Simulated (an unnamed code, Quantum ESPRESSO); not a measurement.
# Work-function anisotropy of Ag, part 5 of 6

Aim: the work function of the low-index faces of Ag, their order, and how far the functional matters.

Quantum ESPRESSO 7.5; plane-wave DFT, PBE, GBRV ultrasoft pseudopotentials; geometry and cross-check by the unnamed code with PAW datasets.

So far. Step 11 (Electrostatic potential of (100)): On (100) the work function under PBEsol lies +0.13 eV from PBE's. Step 12 (Geometry from the unnamed code of (110)): The relaxation lowers the energy by 4 meV an atom. Held were the atoms numbered 3, 4 and 5; the forces quoted are those on the free ones.

## 13. Ground state of (110), PBE

Level of this step: plane-wave DFT, PBE, GBRV ultrasoft pseudopotentials (Quantum ESPRESSO 7.5).

Contents of 110.pbe.in:

```
&control
  prefix = '110.pbe'
  outdir = './out'
  pseudo_dir = './pseudo'
  calculation = 'scf'
  tprnfor = .true.
/
&system
  ibrav = 0
  nat = 7
  ntyp = 1
  ecutwfc = 40
  ecutrho = 200
  occupations = 'smearing'
  smearing = 'mv'
  degauss = 0.02
/
&electrons
  conv_thr = 1e-07
  mixing_beta = 0.4
  electron_maxstep = 120
  mixing_mode = 'local-TF'
/
ATOMIC_SPECIES
  Ag  107.8682  ag_pbe_v1.4.uspp.F.UPF
CELL_PARAMETERS angstrom
  4.09000000000000 0.00000000000000 0.00000000000000
  0.00000000000000 2.89206673510000 0.00000000000000
  0.00000000000000 0.00000000000000 24.67620020520000
ATOMIC_POSITIONS crystal
  Ag  -0.000000000000 0.000000000000 0.323380963322
  Ag  0.500000000000 0.500000000000 0.379141013591
  Ag  0.000000000000 0.000000000000 0.441399674400
  Ag  0.500000000000 0.500000000000 0.500000000000
  Ag  0.000000000000 0.000000000000 0.558600325600
  Ag  0.500000000000 0.500000000000 0.620858988668
  Ag  0.000000000000 0.000000000000 0.676619038753
K_POINTS automatic
  8 10 1 0 0 0
```

Run with:

```
OMP_NUM_THREADS=1 mpirun -n 4 pw.x -nk 4 -in 110.pbe.in > 110.pbe.out
```

What it wrote:

```text
[banner, memory and clock lines left out]
Program PWSCF v.7.5 starts

          URL

     Message from routine setup:
     using ibrav=0 with symmetry is DISCOURAGED, use correct ibrav instead

     G-vector sticks info

     bravais-lattice index     =            0
     lattice parameter (alat)  =       7.7290  a.u.
     unit-cell volume          =    1969.7291 (a.u.)^3
     number of atoms/cell      =            7
     number of atomic types    =            1
     number of electrons       =       133.00
     number of Kohn-Sham states=           80
     kinetic-energy cutoff     =      40.0000  Ry
     charge density cutoff     =     200.0000  Ry
     scf convergence threshold =      1.0E-07
     mixing beta               =       0.4000
     number of iterations used =            8  local-TF  mixing
     Exchange-correlation=  SLA  PW   PBX  PBC
                           (   1   4   3   4   0   0   0)

     celldm(1)=   7.728980  celldm(2)=   0.000000  celldm(3)=   0.000000
     celldm(4)=   0.000000  celldm(5)=   0.000000  celldm(6)=   0.000000

     crystal axes: (cart. coord. in units of alat)
               a(1) = (   1.000000   0.000000   0.000000 )
               a(2) = (   0.000000   0.707107   0.000000 )
               a(3) = (   0.000000   0.000000   6.033301 )

     reciprocal axes: (cart. coord. in units 2 pi/alat)
               b(1) = (  1.000000  0.000000  0.000000 )
               b(2) = (  0.000000  1.414214  0.000000 )
               b(3) = (  0.000000  0.000000  0.165747 )

     PseudoPot. # 1 for Ag read from file:
     ./pseudo/ag_pbe_v1.4.uspp.F.UPF
     Pseudo is Ultrasoft + core correction, Zval = 19.0
     Generated by new atomic code, or converted to UPF format
     Using radial grid of  887 points,  6 beta functions with:
                l(1) =   0
                l(2) =   0
                l(3) =   1
                l(4) =   1
                l(5) =   2
                l(6) =   2
     Q(r) pseudized with  6 coefficients,  rinner =    1.300   1.300   1.300
                                                       1.300   1.300

     atomic species   valence    mass     pseudopotential
     Ag               19.00   107.86820     Ag( 1.00)

      8 Sym. Ops., with inversion, found

   Cartesian axes

     site n.     atom                  positions (alat units)
         1        Ag     tau(   1) = (   0.0000000   0.0000000   1.9510546  )
         2        Ag     tau(   2) = (   0.5000000   0.3535534   2.2874718  )
         3        Ag     tau(   3) = (   0.0000000   0.0000000   2.6630970  )
         4        Ag     tau(   4) = (   0.5000000   0.3535534   3.0166504  )
         5        Ag     tau(   5) = (   0.0000000   0.0000000   3.3702038  )
         6        Ag     tau(   6) = (   0.5000000   0.3535534   3.7458290  )
         7        Ag     tau(   7) = (   0.0000000   0.0000000   4.0822462  )

     number of k points=    30  Marzari-Vanderbilt smearing, width (Ry)=  0.0200
                       cart. coord. in units 2pi/alat
        k(    1) = (   0.0000000   0.0000000   0.0000000), wk =   0.0250000
        k(    2) = (   0.0000000   0.1414214   0.0000000), wk =   0.0500000
        k(    3) = (   0.0000000   0.2828427   0.0000000), wk =   0.0500000
        k(    4) = (   0.0000000   0.4242641   0.0000000), wk =   0.0500000
        k(    5) = (   0.0000000   0.5656854   0.0000000), wk =   0.0500000
        k(    6) = (   0.0000000  -0.7071068   0.0000000), wk =   0.0250000
        k(    7) = (   0.1250000   0.0000000   0.0000000), wk =   0.0500000
        k(    8) = (   0.1250000   0.1414214   0.0000000), wk =   0.1000000
        k(    9) = (   0.1250000   0.2828427   0.0000000), wk =   0.1000000
        k(   10) = (   0.1250000   0.4242641   0.0000000), wk =   0.1000000
        k(   11) = (   0.1250000   0.5656854   0.0000000), wk =   0.1000000
        k(   12) = (   0.1250000  -0.7071068   0.0000000), wk =   0.0500000
        k(   13) = (   0.2500000   0.0000000   0.0000000), wk =   0.0500000
        k(   14) = (   0.2500000   0.1414214   0.0000000), wk =   0.1000000
        k(   15) = (   0.2500000   0.2828427   0.0000000), wk =   0.1000000
        k(   16) = (   0.2500000   0.4242641   0.0000000), wk =   0.1000000
        k(   17) = (   0.2500000   0.5656854   0.0000000), wk =   0.1000000
        k(   18) = (   0.2500000  -0.7071068   0.0000000), wk =   0.0500000
        k(   19) = (   0.3750000   0.0000000   0.0000000), wk =   0.0500000
        k(   20) = (   0.3750000   0.1414214   0.0000000), wk =   0.1000000
        k(   21) = (   0.3750000   0.2828427   0.0000000), wk =   0.1000000
        k(   22) = (   0.3750000   0.4242641   0.0000000), wk =   0.1000000
        k(   23) = (   0.3750000   0.5656854   0.0000000), wk =   0.1000000
        k(   24) = (   0.3750000  -0.7071068   0.0000000), wk =   0.0500000
        k(   25) = (  -0.5000000   0.0000000   0.0000000), wk =   0.0250000
        k(   26) = (  -0.5000000   0.1414214   0.0000000), wk =   0.0500000
        k(   27) = (  -0.5000000   0.2828427   0.0000000), wk =   0.0500000
        k(   28) = (  -0.5000000   0.4242641   0.0000000), wk =   0.0500000
        k(   29) = (  -0.5000000   0.5656854   0.0000000), wk =   0.0500000
        k(   30) = (  -0.5000000  -0.7071068   0.0000000), wk =   0.0250000

     Dense  grid:    94179 G-vectors     FFT dimensions: (  36,  25, 216)

     Smooth grid:    67079 G-vectors     FFT dimensions: (  32,  24, 192)

     Initial potential from superposition of free atoms

     starting charge     129.4997, renormalised to     133.0000

     negative rho (up, down):  4.540E-03 0.000E+00
     Starting wfcs are   91 randomized atomic wfcs

     Self-consistent Calculation

     iteration #  1     ecut=    40.00 Ry     beta= 0.40
     Davidson diagonalization with overlap
     ethr =  1.00E-02,  avg # of iterations =  6.7

     negative rho (up, down):  4.742E-02 0.000E+00

     total energy              =   -2069.23871145 Ry
     estimated scf accuracy    <      11.35094369 Ry

     iteration #  2     ecut=    40.00 Ry     beta= 0.40
     Davidson diagonalization with overlap
     ethr =  8.53E-03,  avg # of iterations =  1.0

     negative rho (up, down):  6.872E-02 0.000E+00

     total energy              =   -2068.93068608 Ry
     estimated scf accuracy    <       2.24895425 Ry

     iteration #  3     ecut=    40.00 Ry     beta= 0.40
     Davidson diagonalization with overlap
     ethr =  1.69E-03,  avg # of iterations =  2.0

     negative rho (up, down):  6.630E-02 0.000E+00

     total energy              =   -2069.25693253 Ry
[...]
k = 0.3750 0.5657 0.0000 (  8411 PWs)   bands (ev):

   -87.2979 -87.2713 -87.2685 -87.2462 -87.2462 -86.9526 -86.9526 -50.8299
   -50.8238 -50.7993 -50.7841 -50.7792 -50.7690 -50.7616 -50.7397 -50.7308
   -50.7260 -50.7243 -50.7136 -50.7136 -50.7051 -50.7016 -50.4862 -50.4862
   -50.4233 -50.4231 -50.4217 -50.4216  -1.3496  -1.2004  -0.9657  -0.9480
    -0.8868  -0.7632  -0.7191  -0.4759  -0.4203  -0.3337  -0.2726  -0.1619
    -0.1215   0.0437   0.0677   0.1421   0.2508   0.2946   0.3452   0.5601
     0.5997   0.6911   0.7610   1.0320   1.1184   1.1656   1.2323   1.3882
     1.3944   1.5713   1.6144   1.6181   1.6534   1.6757   1.7442   3.2351
     4.4482   5.5740   5.9277   6.7501   7.7192   8.2268   8.6970   9.1796
     9.6827  10.2503  10.2639  10.8204  11.0928  11.5275  12.0478  12.1814

          k = 0.3750-0.7071 0.0000 (  8368 PWs)   bands (ev):

   -87.2973 -87.2708 -87.2680 -87.2457 -87.2457 -86.9521 -86.9521 -50.8350
   -50.8318 -50.8048 -50.7864 -50.7832 -50.7707 -50.7550 -50.7494 -50.7319
   -50.7209 -50.7195 -50.7185 -50.7184 -50.7062 -50.7018 -50.4932 -50.4932
   -50.4230 -50.4228 -50.4210 -50.4210  -1.3883  -1.3039  -1.0414  -0.9684
    -0.9508  -0.8940  -0.8117  -0.5199  -0.4275  -0.3910  -0.3792  -0.2126
    -0.0938   0.0086   0.0781   0.1957   0.2678   0.3688   0.4046   0.5550
     0.6772   0.7241   0.7793   1.0719   1.1172   1.1591   1.2957   1.4258
     1.6357   1.6665   1.7603   1.7744   1.7828   1.7960   1.8773   4.8028
     4.8791   6.0707   6.1655   7.6023   7.6603   8.7491   8.8772   8.9610
     9.2954   9.7206   9.7865   9.9309  10.6237  10.8595  12.1682  12.2510

          k =-0.5000 0.0000 0.0000 (  8468 PWs)   bands (ev):

   -87.3030 -87.2765 -87.2736 -87.2514 -87.2513 -86.9578 -86.9578 -50.8253
   -50.8220 -50.7698 -50.7610 -50.7540 -50.7271 -50.7229 -50.7108 -50.7077
   -50.7073 -50.7051 -50.7037 -50.7016 -50.6849 -50.6848 -50.4284 -50.4284
   -50.4255 -50.4253 -50.4152 -50.4152  -1.5378  -1.4755  -1.2487  -1.2225
    -1.1066  -0.7965  -0.7275  -0.6546  -0.5220  -0.1211  -0.0626  -0.0430
     0.0249   0.0453   0.0775   0.0832   0.2704   0.3240   0.3935   0.4384
     0.4487   0.6073   0.7749   0.8556   0.9612   1.0241   1.2873   1.3483
     1.3508   1.5268   1.5281   1.5831   1.6635   1.7082   1.7099   1.7338
     1.7806   2.1022   2.5572   3.0747   3.8901   4.7447   5.7812   6.2892
     9.1890   9.6543   9.9551  10.1939  10.2281  10.9902  11.1796  11.2869

          k =-0.5000 0.1414 0.0000 (  8432 PWs)   bands (ev):

   -87.3025 -87.2759 -87.2731 -87.2508 -87.2508 -86.9572 -86.9572 -50.8227
   -50.8189 -50.7726 -50.7597 -50.7580 -50.7322 -50.7235 -50.7165 -50.7135
   -50.7093 -50.7062 -50.7054 -50.7004 -50.6910 -50.6905 -50.4276 -50.4275
   -50.4255 -50.4254 -50.4224 -50.4224  -1.3992  -1.3344  -1.0804  -1.0504
    -0.8966  -0.7443  -0.5646  -0.5583  -0.5493  -0.1094  -0.0913  -0.0682
    -0.0182   0.0130   0.0849   0.1118   0.1811   0.1966   0.3146   0.4521
     0.4568   0.5466   0.6870   0.8718   0.8988   0.9593   1.1237   1.1322
     1.2915   1.3541   1.3572   1.4287   1.4642   1.4891   1.6023   1.8838
     2.0403   2.5646   2.9275   3.5545   4.2704   5.2457   5.9636   6.5863
     9.3079   9.7956  10.1265  10.3719  10.4046  11.1752  11.3646  11.4552

          k =-0.5000 0.2828 0.0000 (  8458 PWs)   bands (ev):

   -87.3010 -87.2745 -87.2717 -87.2494 -87.2494 -86.9558 -86.9558 -50.8173
   -50.8107 -50.7865 -50.7703 -50.7595 -50.7384 -50.7330 -50.7318 -50.7188
   -50.7177 -50.7135 -50.7133 -50.7019 -50.6990 -50.6975 -50.4430 -50.4429
   -50.4258 -50.4258 -50.4240 -50.4240  -1.0525  -0.9836  -0.9395  -0.7708
    -0.6685  -0.5676  -0.3350  -0.3165  -0.3155  -0.2795  -0.1257  -0.1037
    -0.1021  -0.0399   0.0427   0.1431   0.2056   0.2586   0.4009   0.4284
     0.4352   0.4375   0.5410   0.5851   0.7632   0.7875   0.8564   0.8872
     0.9767   0.9892   1.2455   1.3613   1.3642   1.3841   1.5813   2.4687
     2.6237   3.2777   3.6366   4.4069   5.0937   6.3941   6.4615   7.4260
     9.6867  10.2427  10.6427  10.9060  10.9383  11.7281  11.9189  11.9610

          k =-0.5000 0.4243 0.0000 (  8444 PWs)   bands (ev):

   -87.2993 -87.2727 -87.2699 -87.2477 -87.2476 -86.9540 -86.9540 -50.8178
   -50.8096 -50.7992 -50.7789 -50.7740 -50.7536 -50.7512 -50.7364 -50.7268
   -50.7262 -50.7191 -50.7159 -50.7060 -50.7021 -50.7001 -50.4669 -50.4669
   -50.4237 -50.4237 -50.4232 -50.4231  -1.1706  -1.0589  -0.6968  -0.6750
    -0.5781  -0.5753  -0.5421  -0.3711  -0.2164  -0.2107  -0.1876  -0.1564
    -0.1108   0.0561   0.0799   0.1258   0.1339   0.2672   0.2895   0.4425
     0.5130   0.5686   0.6654   0.7867   0.8150   0.8564   0.9605   0.9868
     1.1359   1.1579   1.2883   1.3939   1.4085   1.4140   1.5869   3.2184
     3.3726   4.1683   4.5282   5.4188   6.1172   7.2330   7.8423   8.6767
    10.3787  11.0241  11.5085  11.7880  11.8098  11.8586  11.9603  12.5511

          k =-0.5000 0.5657 0.0000 (  8390 PWs)   bands (ev):

   -87.2979 -87.2713 -87.2685 -87.2462 -87.2462 -86.9526 -86.9526 -50.8295
   -50.8293 -50.7926 -50.7892 -50.7722 -50.7712 -50.7703 -50.7384 -50.7292
   -50.7255 -50.7203 -50.7162 -50.7124 -50.7040 -50.7021 -50.4858 -50.4857
   -50.4225 -50.4222 -50.4221 -50.4221  -1.3713  -1.2816  -0.8975  -0.7581
    -0.7485  -0.6289  -0.4850  -0.4647  -0.4125  -0.2084  -0.2024  -0.1728
    -0.1440  -0.1377  -0.0258   0.0622   0.1077   0.1786   0.2440   0.5413
     0.6149   0.6826   0.8400   0.9615   1.0185   1.0187   1.3376   1.4689
     1.4954   1.5056   1.5365   1.6030   1.6064   1.6172   1.7409   4.2106
     4.3394   5.3704   5.6696   6.7411   7.3642   8.3652   9.3405   9.5240
     9.5887  10.0735  10.1529  10.5230  10.9587  11.5034  11.5885  11.6954

          k =-0.5000-0.7071 0.0000 (  8312 PWs)   bands (ev):

   -87.2973 -87.2708 -87.2680 -87.2457 -87.2457 -86.9521 -86.9521 -50.8369
   -50.8351 -50.7999 -50.7875 -50.7779 -50.7763 -50.7618 -50.7480 -50.7289
   -50.7204 -50.7204 -50.7160 -50.7151 -50.7079 -50.7017 -50.4927 -50.4926
   -50.4223 -50.4219 -50.4214 -50.4213  -1.4465  -1.3623  -0.9808  -0.8272
    -0.8135  -0.7247  -0.5871  -0.4737  -0.4548  -0.2563  -0.2560  -0.1517
    -0.1434  -0.1364  -0.0914   0.0576   0.0988   0.1815   0.3658   0.5377
     0.6417   0.6866   0.9276   0.9423   1.0039   1.0478   1.3931   1.4922
     1.6954   1.7101   1.7242   1.7725   1.7866   1.8106   1.8754   4.9393
     5.0381   6.3821   6.5853   8.1286   8.3310   8.3906   8.5065   8.6158
     8.8371   9.1351   9.9050  10.0348  10.0650  11.1784  11.2398  11.7471

     the Fermi energy is     4.6612 ev

!    total energy              =   -2069.24979129 Ry
     estimated scf accuracy    <       0.00000002 Ry
     smearing contrib. (-TS)   =      -0.00060430 Ry
     internal energy E=F+TS    =   -2069.24918698 Ry

     The total energy is F=E-TS. E is the sum of the following terms:
     one-electron contribution =  -14995.01616927 Ry
     hartree contribution      =    7504.36107989 Ry
     xc contribution           =    -202.75803949 Ry
     ewald contribution        =    5624.16394188 Ry

     convergence has been achieved in  14 iterations

     negative rho (up, down):  3.681E-03 0.000E+00

     Forces acting on atoms (cartesian axes, Ry/au):

     atom    1 type  1   force =     0.00000000    0.00000000    0.00018792
     atom    2 type  1   force =     0.00000000    0.00000000   -0.00040786
     atom    3 type  1   force =     0.00000000    0.00000000   -0.00536857
     atom    4 type  1   force =     0.00000000    0.00000000    0.00000000
     atom    5 type  1   force =     0.00000000    0.00000000    0.00536857
     atom    6 type  1   force =     0.00000000    0.00000000    0.00040786
     atom    7 type  1   force =     0.00000000    0.00000000   -0.00018792

     Total force =     0.007619     Total SCF correction =     0.001717
     SCF correction compared to forces is large: reduce conv_thr to get better values

     XML data file, charge density, pseudopotentials, collected wavefunctions

```

Read from the output:

```
free energy  : -28153.5777 eV
Fermi energy : 4.661 eV
```

## 14. Potential by pp.x of (110)

Contents of 110.pbe.pot.in:

```
&inputpp
  prefix = '110.pbe'
  outdir = './out'
  filplot = '110.pbe.pot.dat'
  plot_num = 11
/
```

Run with:

```
OMP_NUM_THREADS=1 mpirun -n 4 pp.x -in 110.pbe.pot.in > 110.pbe.pot.out
```

What it wrote:

```text
[banner, memory and clock lines left out]
Program POST-PROC v.7.5 starts

          URL

     ./out/110.pbe.save/

     IMPORTANT: XC functional enforced from input :
     Exchange-correlation= PBE
                           (   1   4   3   4   0   0   0)
     Any further DFT definition will be discarded
     Please, verify this is what you really want

     negative rho (up, down):  3.681E-03 0.000E+00

     Calling punch_plot, plot_num =  11
     Writing data to file  110.pbe.pot.dat
     Message from routine chdens:
     namelist plot not found or invalid, exiting
```

This step gave:

* work function of the upper face: 4.159 eV
* slope of the potential above: 2.32e-4 eV/Å
* upper vacuum line continued to the top atoms, over the Fermi level: 4.157 eV
* work function of the lower face: 4.159 eV
* slope of the potential below: -1.65e-4 eV/Å
* lower vacuum line continued to the bottom atoms, over the Fermi level: 4.158 eV

The potential energy, planar mean oscillates, so the rows of the table below give means over windows of 1.49 Å about each position, cut where the curve ends. Its maxima inside the range that stand out by 2 % of the span (Å: eV): 8.7: -5.66, 10.2: -3.80, 11.7: -4.88, 13.0: -4.88, 14.5: -3.80, 16.0: -5.66. Its minima: 8.0: -12.7, 9.4: -13.1, 10.9: -12.9, 12.3: -13.1, 13.8: -12.9, 15.3: -13.1, 16.7: -12.7.

Electrostatic potential energy of an electron; zero at the Fermi level. Table of potential energy, planar mean by z; means over each step:

```csv
z (Å),"potential energy, planar mean (eV)"
0.74,4.16
2.23,4.16
3.72,4.16
5.21,4.12
6.70,2.24
8.19,-8.65
9.68,-8.34
11.17,-8.74
12.66,-8.84
14.15,-8.24
15.64,-9.21
17.13,-5.36
18.62,3.82
20.11,4.15
21.60,4.16
23.09,4.16
```

[end of part 5 of 6]

[Logs are printed without paths, hosts, clocks, repeated set-up lines and the standing remarks that a program may print on its own settings, such as how far it seeks lower states.]

[Hosts, paths, dates, database ids (printed as entryN), source tags and the programs' standing remarks are cut or masked in the printed files.]

[Maps of the electrostatic potential energy from the unnamed code leave out the sawtooth potential of an applied field or a dipole correction, so their vacuum need not be flat; planar profiles and work functions include it.]
